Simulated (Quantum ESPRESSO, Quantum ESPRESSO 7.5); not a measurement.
# CsPbCl3 (cubic perovskite type): gap and tunnelling decay against the lattice constant

Aim: the equilibrium lattice constant of CsPbCl3 (cubic perovskite type), and how gap and tunnelling decay along [001] change around it.

Main program and level: Quantum ESPRESSO 7.5; plane-wave DFT, PBE, GBRV ultrasoft pseudopotentials.

## Step 1: Set-up

Symmetry: Pm-3m, No. 221, cubic system. The conventional cell has a = 5.456 Å, b = 5.456 Å, c = 5.456 Å, α = 90.00°, β = 90.00°, γ = 90.00°. Cs has 12 Cl at 3.86 Å nearest. Cl has 2 Pb at 2.73 Å and 4 Cs at 3.86 Å nearest. Pb has 6 Cl at 2.73 Å nearest. Farther neighbours and most contacts between anions are not listed.

## Step 2: Ground state, a = 5.456 Å

pwcond needs a cell whose third axis lies along the current and stands perpendicular to the other two.

Input file a0.scf.in:

```
&control
  prefix = 'a0.scf'
  outdir = './out'
  pseudo_dir = './pseudo'
  calculation = 'scf'
  tprnfor = .true.
/
&system
  ibrav = 0
  nat = 5
  ntyp = 3
  ecutwfc = 40
  ecutrho = 200
  occupations = 'fixed'
  nbnd = 26
/
&electrons
  conv_thr = 1e-09
  mixing_beta = 0.6
  electron_maxstep = 120
/
ATOMIC_SPECIES
  Cs  132.9055  cs_pbe_v1.uspp.F.UPF
  Cl  35.4500  cl_pbe_v1.4.uspp.F.UPF
  Pb  207.2000  pb_pbe_v1.uspp.F.UPF
CELL_PARAMETERS angstrom
  5.45600000000000 0.00000000000000 0.00000000000000
  0.00000000000000 5.45600000000000 0.00000000000000
  0.00000000000000 0.00000000000000 5.45600000000000
ATOMIC_POSITIONS crystal
  Cs  0.000000000000 0.000000000000 0.000000000000
  Cl  0.500000000000 0.500000000000 0.000000000000
  Pb  0.500000000000 0.500000000000 0.500000000000
  Cl  0.500000000000 0.000000000000 0.500000000000
  Cl  0.000000000000 0.500000000000 0.500000000000
K_POINTS automatic
  6 6 6 0 0 0
```

The run is started by

```
OMP_NUM_THREADS=1 mpirun -n 4 pw.x -nk 4 -in a0.scf.in > a0.scf.out
```

What it wrote:

```text
Program PWSCF v.7.5 starts
[citation notice left out]

     Parallel version (MPI & OpenMP), running on       4 processor cores
     Number of MPI processes:                 4
     Threads/MPI process:                     1

     MPI processes distributed on     1 nodes
[...]
Current dimensions of program PWSCF are:
     Max number of different atomic species (ntypx) = 10
     Max number of k-points (npk) =  40000
     Max angular momentum in pseudopotentials (lmaxx) =  4
     Message from routine setup:
     using ibrav=0 with symmetry is DISCOURAGED, use correct ibrav instead

     K-points division:     npool     =       4
     Subspace diagonalization in iterative solution of the eigenvalue problem:
     a serial algorithm will be used

     G-vector sticks info
     --------------------
     sticks:   dense  smooth     PW     G-vecs:    dense   smooth      PW
     Sum        1693    1353    401                52299    37529    6031

     Using Slab Decomposition

     bravais-lattice index     =            0
     lattice parameter (alat)  =      10.3103  a.u.
     unit-cell volume          =    1096.0230 (a.u.)^3
     number of atoms/cell      =            5
     number of atomic types    =            3
     number of electrons       =        44.00
     number of Kohn-Sham states=           26
     kinetic-energy cutoff     =      40.0000  Ry
     charge density cutoff     =     200.0000  Ry
     scf convergence threshold =      1.0E-09
     mixing beta               =       0.6000
     number of iterations used =            8  plain     mixing
     Exchange-correlation= SLA  PW   PBE  PBE
                           (   1   4   3   4   0   0   0)

     celldm(1)=  10.310346  celldm(2)=   0.000000  celldm(3)=   0.000000
     celldm(4)=   0.000000  celldm(5)=   0.000000  celldm(6)=   0.000000

     crystal axes: (cart. coord. in units of alat)
               a(1) = (   1.000000   0.000000   0.000000 )
               a(2) = (   0.000000   1.000000   0.000000 )
               a(3) = (   0.000000   0.000000   1.000000 )

     reciprocal axes: (cart. coord. in units 2 pi/alat)
               b(1) = (  1.000000  0.000000  0.000000 )
               b(2) = (  0.000000  1.000000  0.000000 )
               b(3) = (  0.000000  0.000000  1.000000 )

     PseudoPot. # 1 for Cs read from file:
     ./pseudo/cs_pbe_v1.uspp.F.UPF
     Pseudo is Ultrasoft + core correction, Zval =  9.0
     Generated by new atomic code, or converted to UPF format
     Using radial grid of  905 points,  6 beta functions with:
                l(1) =   0
                l(2) =   0
                l(3) =   1
                l(4) =   1
                l(5) =   2
                l(6) =   2
     Q(r) pseudized with  6 coefficients,  rinner =    1.500   1.500   1.500
                                                       1.500   1.500

     PseudoPot. # 2 for Cl read from file:
     ./pseudo/cl_pbe_v1.4.uspp.F.UPF
     Pseudo is Ultrasoft + core correction, Zval =  7.0
     Generated by new atomic code, or converted to UPF format
     Using radial grid of  909 points,  6 beta functions with:
                l(1) =   0
                l(2) =   0
                l(3) =   1
                l(4) =   1
                l(5) =   2
                l(6) =   2
     Q(r) pseudized with  8 coefficients,  rinner =    1.300   1.300   1.300
                                                       1.300   1.300

     PseudoPot. # 3 for Pb read from file:
     ./pseudo/pb_pbe_v1.uspp.F.UPF
     Pseudo is Ultrasoft + core correction, Zval = 14.0
     Generated by new atomic code, or converted to UPF format
     Using radial grid of  899 points,  6 beta functions with:
                l(1) =   0
                l(2) =   0
                l(3) =   1
                l(4) =   1
                l(5) =   2
                l(6) =   2
     Q(r) pseudized with  6 coefficients,  rinner =    1.000   1.000   1.000
                                                       1.000   1.000

     atomic species   valence    mass     pseudopotential
     Cs                9.00   132.90550     Cs( 1.00)
     Cl                7.00    35.45000     Cl( 1.00)
     Pb               14.00   207.20000     Pb( 1.00)

     48 Sym. Ops., with inversion, found

   Cartesian axes

     site n.     atom                  positions (alat units)
         1        Cs     tau(   1) = (   0.0000000   0.0000000   0.0000000  )
         2        Cl     tau(   2) = (   0.5000000   0.5000000   0.0000000  )
         3        Pb     tau(   3) = (   0.5000000   0.5000000   0.5000000  )
         4        Cl     tau(   4) = (   0.5000000   0.0000000   0.5000000  )
         5        Cl     tau(   5) = (   0.0000000   0.5000000   0.5000000  )

     number of k points=    20
                       cart. coord. in units 2pi/alat
        k(    1) = (   0.0000000   0.0000000   0.0000000), wk =   0.0092593
        k(    2) = (   0.0000000   0.0000000   0.1666667), wk =   0.0555556
        k(    3) = (   0.0000000   0.0000000   0.3333333), wk =   0.0555556
        k(    4) = (   0.0000000   0.0000000  -0.5000000), wk =   0.0277778
        k(    5) = (   0.0000000   0.1666667   0.1666667), wk =   0.1111111
        k(    6) = (   0.0000000   0.1666667   0.3333333), wk =   0.2222222
        k(    7) = (   0.0000000   0.1666667  -0.5000000), wk =   0.1111111
        k(    8) = (   0.0000000   0.3333333   0.3333333), wk =   0.1111111
        k(    9) = (   0.0000000   0.3333333  -0.5000000), wk =   0.1111111
        k(   10) = (   0.0000000  -0.5000000  -0.5000000), wk =   0.0277778
[...]
k(   20) = (  -0.5000000  -0.5000000  -0.5000000), wk =   0.0092593

     Dense  grid:    52299 G-vectors     FFT dimensions: (  48,  48,  48)

     Smooth grid:    37529 G-vectors     FFT dimensions: (  45,  45,  45)

     Estimated max dynamical RAM per process >      92.31 MB

     Estimated total dynamical RAM >     330.95 MB

     Check: negative core charge=   -0.000005

     Initial potential from superposition of free atoms

     starting charge      43.9582, renormalised to      44.0000

     negative rho (up, down):  6.084E-02 0.000E+00
     Starting wfcs are   34 randomized atomic wfcs

     total cpu time spent up to now is        2.7 secs

     per-process dynamical memory:    50.4 Mb

     Self-consistent Calculation

     iteration #  1     ecut=    40.00 Ry     beta= 0.60
     Davidson diagonalization with overlap
     ethr =  1.00E-02,  avg # of iterations =  3.4

     Threshold (ethr) on eigenvalues was too large:
     Diagonalizing with lowered threshold

     Davidson diagonalization with overlap
     ethr =  4.13E-04,  avg # of iterations =  2.1

     negative rho (up, down):  6.152E-02 0.000E+00

     total cpu time spent up to now is        6.1 secs

     total energy              =    -327.58145778 Ry
     estimated scf accuracy    <       0.16991731 Ry

     iteration #  2     ecut=    40.00 Ry     beta= 0.60
[...]
negative rho (up, down):  6.026E-02 0.000E+00

[...]
total energy              =    -327.63191287 Ry
     estimated scf accuracy    <       0.02397165 Ry

     iteration #  3     ecut=    40.00 Ry     beta= 0.60
[...]
negative rho (up, down):  5.936E-02 0.000E+00

[...]
total energy              =    -327.63642289 Ry
     estimated scf accuracy    <       0.00100586 Ry

     iteration #  4     ecut=    40.00 Ry     beta= 0.60
[...]
negative rho (up, down):  5.944E-02 0.000E+00

[...]
total energy              =    -327.63659033 Ry
     estimated scf accuracy    <       0.00006242 Ry

     iteration #  5     ecut=    40.00 Ry     beta= 0.60
[...]
negative rho (up, down):  5.954E-02 0.000E+00

[...]
total energy              =    -327.63664474 Ry
     estimated scf accuracy    <       0.00000578 Ry

     iteration #  6     ecut=    40.00 Ry     beta= 0.60
[...]
negative rho (up, down):  5.957E-02 0.000E+00

[...]
total energy              =    -327.63664717 Ry
     estimated scf accuracy    <       0.00000044 Ry

     iteration #  7     ecut=    40.00 Ry     beta= 0.60
[...]
negative rho (up, down):  5.957E-02 0.000E+00

[...]
total energy              =    -327.63664773 Ry
     estimated scf accuracy    <       0.00000002 Ry

     iteration #  8     ecut=    40.00 Ry     beta= 0.60
[...]
negative rho (up, down):  5.956E-02 0.000E+00

[...]
total energy              =    -327.63664774 Ry
     estimated scf accuracy    <          2.7E-09 Ry

     iteration #  9     ecut=    40.00 Ry     beta= 0.60
[...]
negative rho (up, down):  5.956E-02 0.000E+00

[...]
End of self-consistent calculation

          k = 0.0000 0.0000 0.0000 (  4697 PWs)   bands (ev):

   -16.3571 -11.8331 -11.8331 -11.4415 -11.4415 -11.4415 -10.5402  -9.3636
    -9.3636  -3.1872  -3.1872  -3.1872  -1.3908  -0.0493  -0.0493  -0.0493
     2.1412   2.1412   2.1412   2.2940   2.2940   2.2940   8.3853   9.1303
     9.1303  10.0798

          k = 0.0000 0.0000 0.1667 (  4709 PWs)   bands (ev):

   -16.3562 -11.8330 -11.7954 -11.4422 -11.4422 -11.4415 -10.4997  -9.4738
    -9.3629  -3.1785  -3.1785  -3.1782  -1.9010  -0.0323  -0.0323   0.6961
     2.1048   2.1138   2.1138   2.2600   2.2600   2.3260   8.6760   9.3477
     9.3486  10.2444

          k = 0.0000 0.0000 0.3333 (  4677 PWs)   bands (ev):

   -16.3543 -11.8327 -11.7176 -11.4434 -11.4434 -11.4415 -10.3633  -9.7520
    -9.3615  -3.1607  -3.1607  -3.1605  -2.4323   0.0023   0.0023   1.4225
     2.0346   2.0659   2.0659   2.1862   2.1862   2.8489   9.0927   9.5469
     9.8552  10.0070

          k = 0.0000 0.0000-0.5000 (  4700 PWs)   bands (ev):

   -16.3533 -11.8326 -11.6777 -11.4440 -11.4440 -11.4415 -10.1719 -10.0153
    -9.3608  -3.1522  -3.1517  -3.1517  -2.6167   0.0199   0.0199   1.5152
     2.0007   2.0478   2.0478   2.1438   2.1438   3.4743   8.3251   9.7385
    10.1652  10.6317

          k = 0.0000 0.1667 0.1667 (  4667 PWs)   bands (ev):

   -16.3553 -11.8147 -11.7741 -11.4428 -11.4421 -11.4421 -10.4626  -9.5207
    -9.4201  -3.1885  -3.1704  -3.1614  -2.2872  -0.0106   0.3545   0.9253
     1.9708   2.0858   2.1679   2.2226   2.3346   2.3462   8.9255   9.5001
     9.5537  10.2729

          k = 0.0000 0.1667 0.3333 (  4685 PWs)   bands (ev):

   -16.3535 -11.8081 -11.6985 -11.4440 -11.4434 -11.4421 -10.3361  -9.7645
    -9.4405  -3.1822  -3.1544  -3.1542  -2.7617   0.0344   0.5408   1.3949
     1.8804   2.0362   2.1411   2.1623   2.3152   2.9540   9.0102   9.6479
     9.9129  10.1394

[...]
highest occupied, lowest unoccupied level (ev):     5.4894    7.0281

!    total energy              =    -327.63664774 Ry
     estimated scf accuracy    <          1.6E-10 Ry

     The total energy is the sum of the following terms:
     one-electron contribution =     -94.00381662 Ry
     hartree contribution      =      68.28137672 Ry
     xc contribution           =    -122.19524325 Ry
     ewald contribution        =    -179.71896460 Ry

     convergence has been achieved in   9 iterations

     negative rho (up, down):  5.956E-02 0.000E+00

     Forces acting on atoms (cartesian axes, Ry/au):

     atom    1 type  1   force =     0.00000000    0.00000000    0.00000000
     atom    2 type  2   force =     0.00000000    0.00000000    0.00000000
     atom    3 type  3   force =     0.00000000    0.00000000    0.00000000
     atom    4 type  2   force =     0.00000000    0.00000000    0.00000000
     atom    5 type  2   force =     0.00000000    0.00000000    0.00000000

     Total force =     0.000000     Total SCF correction =     0.000000

[...]
=------------------------------------------------------------------------------=
   JOB DONE.
=------------------------------------------------------------------------------=
```

Run time: 25 s. Hardware: 4 MPI ranks of Intel Xeon Platinum 8375C at 2.90GHz (Ice Lake), shared host; peak memory 0.51 GiB.

This step gave:

| Item | Value |
| --- | --- |
| free energy | -4457.7237 eV |
| valence top, on the run's zero | 5.489 eV |
| conduction bottom, on the run's zero | 7.028 eV |
| gap by band count | 1.539 eV |

(Continued in part 2 of 4.)

[Logs are printed without paths, hosts, clocks, repeated set-up lines and the standing remarks that a program may print on its own settings, such as how far it seeks lower states.]

[Hosts, paths, dates, database ids (printed as entryN), source tags and the programs' standing remarks are cut or masked in the printed files.]

[Maps of the electrostatic potential energy from the unnamed code leave out the sawtooth potential of an applied field or a dipole correction, so their vacuum need not be flat; planar profiles and work functions include it.]
